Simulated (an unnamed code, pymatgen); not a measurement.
**Indexing a powder pattern**

Radiation: neutrons of λ = 1.594 Å. One phase. Its formula is I2FFeSLi3. Its calculated density is 3.99 g/cm³.

Simulated with pymatgen: kinematic powder neutron diffraction, constant wavelength, bound coherent scattering lengths of natural elements, Lorentz factor 1/(sin² θ cos θ), nuclear scattering alone; no thermal factor. Listed are lines of intensity 0.1 or more between 10° and 75°.

2θ in degrees (relative intensity): 15.690 (13), 23.629 (7.8), 24.949 (38), 26.186 (44), 29.609 (49), 31.685 (52), 34.630 (100), 35.574 (55), 36.481 (18), 39.095 (9.0), 39.905 (0.7), 40.744 (6.5), 43.153 (10), 47.640 (7.1), 48.346 (0.5), 48.370 (97), 51.190 (29), 51.872 (10), 53.880 (5.2), 54.516 (1.8), 55.158 (3.2), 57.076 (8.3), 57.119 (6.4), 57.763 (17), 58.392 (21), 60.254 (28), 61.445 (1.2), 61.466 (66), 63.243 (27), 63.283 (72), 66.185 (10), 66.806 (1.3), 67.396 (5.8), 69.091 (25), 71.912 (2.0), 72.511 (7.5), 73.060 (1.0)

Q: What are the crystal system, the lattice parameters and the possible space groups?

A cell with tetragonal axes accounts for every line: 1/d² = (h² + k²)/a² + l²/c². Least squares over the listed lines gives 1/a² = 0.073453 and 1/c² = 0.007333 Å⁻².

```
2θ (°)  1/d² obs  hkl  1/d² calc
15.690   0.02933  002    0.02933
23.629   0.06599  003    0.06600
24.949   0.07345  100    0.07345
26.186   0.08079  101    0.08079
29.609   0.10279  102    0.10278
31.685   0.11732  004    0.11733
34.630   0.13945  103    0.13945
35.574   0.14691  110    0.14691
36.481   0.15424  111    0.15424
39.095   0.17624  112    0.17624
39.905   0.18332  005    0.18332
40.744   0.19078  104    0.19078
43.153   0.21290  113    0.21290
47.640   0.25678  105    0.25677
48.346   0.26398  006    0.26398
48.370   0.26423  114    0.26423
51.190   0.29381  200    0.29381
51.872   0.30114  201    0.30114
53.880   0.32314  202    0.32314
54.516   0.33023  115    0.33023
55.158   0.33744  106    0.33744
57.076   0.35931  007    0.35931
57.119   0.35981  203    0.35981
57.763   0.36726  210    0.36726
58.392   0.37460  211    0.37460
60.254   0.39660  212    0.39660
61.445   0.41089  116    0.41089
61.466   0.41114  204    0.41114
63.243   0.43277  107    0.43276
63.283   0.43326  213    0.43326
66.185   0.46931  008    0.46930
66.806   0.47713  205    0.47713
67.396   0.48460  214    0.48459
69.091   0.50622  117    0.50622
71.912   0.54275  108    0.54276
72.511   0.55059  215    0.55059
73.060   0.55779  206    0.55779
```

Cell: a = 3.6897 Å, c = 11.6779 Å; volume 159.0 Å³.

In the true structure no condition holds for general hkl: the lattice is primitive. The space group sets no further condition on zones or rows. Absences alone leave P4, P-4, P4/m, P422, P4mm, P-42m, P-4m2 and P4/mmm; intensities must choose among them.

Z = ρV/(1.6605 M) = 3.99 × 159.0/(1.6605 × 381.54) = 1.00, so Z = 1.

The structure behind the pattern is I2FFeSLi3 in P4/mmm (no. 123):

| site | atom | x | y | z | occupancy |
| --- | --- | --- | --- | --- | --- |
| 2g | I/F | 0 | 0 | 0.7327 | 0.875/0.125 |
| 1a | Fe | 0 | 0 | 0 | 1 |
| 1c | S | 1/2 | 1/2 | 0 | 1 |
| 1d | F/I | 1/2 | 1/2 | 1/2 | 0.75/0.25 |
| 2h | Li | 1/2 | 1/2 | 0.6589 | 1 |
| 1b | Li | 0 | 0 | 1/2 | 1 |

The structure is made up (other elements in a known structure type) and was relaxed with DFT (PBE) in that symmetry; it need not be stable. For this simulation it was changed by hand, without relaxation: 0.25 of the F on site 4 is exchanged with I of site 1.

Run times and hardware (Li3FeSI2F), all on 4 threads of Arm Neoverse V1, shared host:

| program | run | level | atoms | k-mesh | cutoff | wall time |
| --- | --- | --- | --- | --- | --- | --- |
| pymatgen | neutron powder pattern | – | – | – | – | 1.4 s |
| unnamed code | cell relaxation | PBE, spin-polarised | 8 | 7×7×3 | 420 eV | 69 s |

[Logs are printed without paths, hosts, clocks, repeated set-up lines and the standing remarks that a program may print on its own settings, such as how far it seeks lower states.]

[A formula made up here can match a known compound.]
